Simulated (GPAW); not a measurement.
# Te2W (2H monolayer): changed settings of a GW run in GPAW

A base run on Te2W (2H monolayer), then changed inputs.

Method: PBE and many-body steps on it, plane waves, in GPAW 26.7.0.

**1. Starting point**

The cell holds 3 atoms: 1 W and 2 Te. Its edges and angles: a = 3.549 Å, b = 3.549 Å, c = 14.900 Å, α = 90.0°, β = 90.0°, γ = 120.0°. Vacuum lies along c.

As a file:

```cif
data_structure
_symmetry_space_group_name_H-M 'P 1'
_symmetry_Int_Tables_number 1
_cell_length_a 3.5489
_cell_length_b 3.5489
_cell_length_c 14.9000
_cell_angle_alpha 90.000
_cell_angle_beta 90.000
_cell_angle_gamma 120.000
_cell_volume 162.52
loop_
_atom_site_label
_atom_site_type_symbol
_atom_site_fract_x
_atom_site_fract_y
_atom_site_fract_z
_atom_site_occupancy
W1 W 0.33333 0.66667 0.50000 1
Te2 Te 0.66667 0.33333 0.62169 1
Te3 Te 0.66667 0.33333 0.37831 1
```

The structure was relaxed with PBE. The runs that relaxed it are not among those shown. Spin-orbit coupling is left out unless a step names it.

**2. Base**

This step: GPAW 26.7.0; G0W0 on PBE, plane waves, PAW.

G0W0 replaces the xc potential by the self-energy, built once from these orbitals. Only a window of levels is corrected, while the sums run over the empty bands that the input names.

Input file run.py:

```python
import json
import numpy as np
from gpaw.mpi import world
from gpaw.response.g0w0 import G0W0

gw = G0W0('full.gpw',
    filename='gw',
    kpts=[0, 6],
    bands=(11, 15),
    ecut=24,
    nbands=43,
    truncation='2D',
    integrate_gamma='sphere',
    q0_correction=True,
    frequencies={'type': 'nonlinear', 'domega0': 0.15, 'omega2': 15.0},
    eta=0.1,
    nblocksmax=True)
gw.calculate()
res = {mode: {k: v for k, v in r.items() if k != 'sigma_eskwn'}
       for mode, r in gw.all_results.items()}

if world.rank == 0:
    with open('result.json', 'w') as f:
        json.dump(res, f, default=lambda x: x.tolist())
```

Command:

```
$ mpirun -n 8 gpaw python run.py
```

Numbers of over 12 decimals in the logs are rounded to 6 here.

Output:

```text
Using integrator: PointIntegrator
NonLinearFrequencyDescriptor(from 0.000 to 93.458 eV, 175 points)
Nonperiodic BCs:  [False False  True]
Using integrator: PointIntegrator
NonLinearFrequencyDescriptor(from 0.000 to 93.458 eV, 175 points)
Nonperiodic BCs:  [False False  True]
Applying analytical 2D correction to W:
    Evaluating Gamma point contribution to W on a 17x17x1 grid
  ___  _ _ _
 |   || | | |
 | | || | | |
 |__ ||_____|
 |___|

BZ k-points: Symmetries present (total): 12

  [... matrices ...]
81 k-points: 9 x 9 x 1 Monkhorst-Pack grid
12 k-points in the irreducible part of the Brillouin zone
       k-points in crystal coordinates                weights
   0:     0.00000000    0.00000000    0.00000000          1/81
   1:     0.11111111    0.00000000    0.00000000          6/81
   2:     0.22222222   -0.11111111    0.00000000          6/81
   3:     0.22222222    0.00000000    0.00000000          6/81
   4:     0.33333333   -0.11111111    0.00000000         12/81
   5:     0.33333333    0.00000000    0.00000000          6/81
   6:     0.33333333    0.33333333    0.00000000          2/81
   7:     0.44444444   -0.22222222    0.00000000          6/81
   8:     0.44444444   -0.11111111    0.00000000         12/81
   9:     0.44444444    0.00000000    0.00000000          6/81
          ...
  11:     0.44444444    0.44444444    0.00000000          6/81

Distributing spins, k-points and bands (1 x 2 x 4) over 2 processes
Number of blocks: 4

Quasi particle states:
k-points (IBZ indices): [0, 6]
Band range: (11, 15)
  [... matrices ...]
Computational parameters:
Plane wave cut-off: 24 eV
Number of bands: 43
Coulomb cutoff: 2D
Broadening: 0.1 eV

fxc modes: GW
Kernel: RPA
Using full-frequency real axis integration
Summing all q:

Calculating screened Coulomb potential
2D Coulomb truncation
NonLinearFrequencyDescriptor(from 0.000 to 93.458 eV, 175 points)
Removing empty qpoint cache files...

Calculating chi0 body with:
    Ground state adapter containing:
    Number of spins: 1
    Number of kpoints: 81
    Number of irreducible kpoints: 12
    Number of completely occupied states: 13
    Number of partially occupied states: 13
    Occupied states memory: 4.820251 M / cpu

    Linear response parametrization:
    q_c: [0.0, 0.0, 0.0]
    Number of frequency points: 175
    Planewave cutoff: 24.0
    Number of bands: 43
    Number of planewaves: 53
    Broadening (eta): 0.1
    comm.size: 8
    kncomm.size: 2
    blockcomm.size: 4

    Memory estimate of potentially large arrays:
        chi0_wGG: 1.875210 M / cpu
Integrating chi0 body.

Symmetries of q_c:
    Direct symmetries (Uq -> q): 12
    Indirect symmetries (TUq -> q): 12
In total 24 allowed symmetries.

  [... matrices ...]
12 groups of equivalent kpoints. 85.185185% reduction.

Integral kind: spectral function
Integrating chi0 head and wings.

Symmetries of q_c:
    Direct symmetries (Uq -> q): 12
    Indirect symmetries (TUq -> q): 12
In total 24 allowed symmetries.

  [... matrices ...]
12 groups of equivalent kpoints. 85.185185% reduction.

Integral kind: spectral function wings

Calculating chi0 body with:
    Ground state adapter containing:
    Number of spins: 1
    Number of kpoints: 81
    Number of irreducible kpoints: 12
    Number of completely occupied states: 13
    Number of partially occupied states: 13
    Occupied states memory: 4.820251 M / cpu

[... the further q-points ...]

Results:
f:      Occupation numbers
eps:     KS-eigenvalues [eV]
vxc:     KS vxc [eV]
exx:     Exact exchange [eV]
sigma:   Self-energies [eV]
dsigma:  Self-energy derivatives
Z:       Renormalization factors
qp:      QP-energies [eV]

k-point 0 (0): (0.000, 0.000, 0.000)                GW
band       f     eps     vxc     exx   sigma  dsigma       Z      qp
                                                                   GW
  11   1.000   0.444 -18.248 -19.351   1.930  -0.356   0.737   1.053
  12   1.000   0.823 -16.433 -17.404   1.592  -0.373   0.729   1.276
  13   0.000   4.412 -16.707 -12.535  -2.226  -0.360   0.735   5.843
  14   0.000   4.412 -16.707 -12.535  -2.226  -0.360   0.735   5.843

k-point 1 (6): (0.333, 0.333, 0.000)                GW
band       f     eps     vxc     exx   sigma  dsigma       Z      qp
                                                                   GW
  11   1.000  -0.532 -15.810 -18.080   2.663  -0.398   0.715  -0.250
  12   1.000   1.347 -17.236 -17.450   1.051  -0.365   0.733   1.960
  13   0.000   2.427 -18.759 -14.925  -1.980  -0.381   0.724   3.769
  14   0.000   3.428 -16.398 -12.295  -2.441  -0.350   0.741   4.659
```

The job ended after 1.8 min (8 MPI ranks of Intel Xeon Platinum 8375C at 2.90GHz (Ice Lake), shared host; peak memory 2.8 GiB).

Numbers from this step:

| Quantity | Value |
| --- | --- |
| G0W0 gap on the points computed | 1.809 eV |
| least direct G0W0 gap on the computed points | 1.809 eV |
| Z at the valence top | 0.7328 |
| Z at the conduction bottom | 0.7242 |
| starting gap on the mesh | 1.081 eV |
| k of the valence top | 0.3333, 0.3333, 0 |
| k of the conduction bottom | 0.3333, 0.3333, 0 |

The gap on the mesh goes from 1.08 eV to 1.81 eV, a correction of +0.73 eV.

**3. Correction for sheets without truncation**

run.py: that of step 2 with these lines changed.

```diff
@@ -9,5 +9,4 @@
     bands=(11, 15),
-    ecut=24,
-    nbands=43,
-    truncation='2D',
+    ecut=32,
+    nbands=66,
     integrate_gamma='sphere',
```

Command:

```
$ mpirun -n 8 gpaw python run.py
```

Output:

```text
Using integrator: PointIntegrator
NonLinearFrequencyDescriptor(from 0.000 to 101.637 eV, 179 points)
Nonperiodic BCs:  [False False  True]
Using integrator: PointIntegrator
NonLinearFrequencyDescriptor(from 0.000 to 101.637 eV, 179 points)
Nonperiodic BCs:  [False False  True]

--- the script ended with ---
AssertionError
```

Run time: 17 s. Hardware: 8 MPI ranks; peak memory 1.5 GiB.

The run stopped with an error after 17 s.

The fault put into this input: correction for sheets without truncation.

**4. Side by side**

Times are wall times on 8 MPI ranks of Intel Xeon Platinum 8375C at 2.90GHz (Ice Lake), shared host, good to a factor of about two.

| run | mesh | bands | screening cutoff (eV) | DFT gap (eV) | gap on the mesh (eV) | direct (eV) | time |
| --- | --- | --- | --- | --- | --- | --- | --- |
| base | 9×9×1 | 43 | 24 | 1.081 | 1.809 | 1.809 | 1.8 min |

**5. Summary of results**

* base: 1.809 eV
* known limits: not at the basis limit; no spin-orbit coupling

Bands and cutoff are finite, so the gap is not at the basis limit. The miss can reach some tenths of an eV and take either sign; the mesh is an error of its own. These stock PAW sets were not made for GW; the filled d or f shell of Te and W lies in the frozen core, which bears on start and correction. In the G0W0 run levels were corrected at 2 k points alone, so a gap called «on the mesh» is the least over those, and an edge elsewhere would be missed. Mesh or cutoff lie under what a gap needs, so these runs test behaviour and cost; their gaps are not to be quoted. The many-body steps are scalar-relativistic: spin-orbit coupling is not in them.

[Paths, hosts, dates, memory and timing lines, banners, echoed tables and standing remarks are left out of the program output.]

[Logs are printed without paths, hosts, clocks, repeated set-up lines and the standing remarks that a program may print on its own settings, such as how far it seeks lower states.]

[Runs of the session that timed out or met a known fault of the program may be left out.]

[Hosts, paths, dates, database ids (printed as entryN), source tags and the programs' standing remarks are cut or masked in the printed files.]
